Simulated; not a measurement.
**What do other settings change for twisted 2H-WTe2 bilayer, 38.21° (42 atoms)?**

The cell holds 42 atoms: 14 W and 28 Te. Cell: a = 9.313 Å, b = 9.313 Å, c = 24.910 Å, α = 90.0°, β = 90.0°, γ = 120.0°. It derives from Te2W (2H-WTe2). 2H-WTe2 (a = 3.52 Å) under 2H-WTe2 (a = 3.52 Å), bilayer, commensurate cell of 7 unit cells a layer, twist 38.21 deg; facing planes 3.67 Å apart; 14 Å of vacuum; layers as built, displaced by a Gaussian of 0.01 Å. Regions: layer 1, 21 atoms (7 W and 14 Te); layer 2, 21 atoms (7 W and 14 Te). Vacuum lies along c.

Geometry: as built.

Reference run: Kohn-Sham DFT, PBE+D3(BJ), PAW (set soft_2, large core), plane waves, cutoff 420 eV, k-mesh 2×2×1, gaussian smearing of 0.025 eV.

| Quantity | Value |
| --- | --- |
| r.m.s. force component | 0.2052 eV/Å |
| gap (highest filled to lowest empty level) | 1.418 eV |
| SCF cycles | 15 |
| time | 84 s on 4 threads of Arm Neoverse V2, shared host |

Variants, in no order:
A. isolated slab (cell lengthened by the program)
B. functional revPBE+D3(BJ)
C. cutoff 350 eV
D. support functions low
E. dispersion off

**Question.** Rank the variants by how far their forces lie from the reference's, least first.

A, C, D, B, E.

```tsv
variant	Δ force, r.m.s. (meV/Å)	share of r.m.s. force (%)
A. isolated slab (cell lengthened by the program)	0.229	0.112
C. cutoff 350 eV	1.13	0.553
D. support functions low	3.24	1.58
B. functional revPBE+D3(BJ)	27.5	13.4
E. dispersion off	51.9	25.3
```

[Logs are printed without paths, hosts, clocks, repeated set-up lines and the standing remarks that a program may print on its own settings, such as how far it seeks lower states.]

[Hosts, paths, dates, database ids (printed as entryN), source tags and the programs' standing remarks are cut or masked in the printed files.]
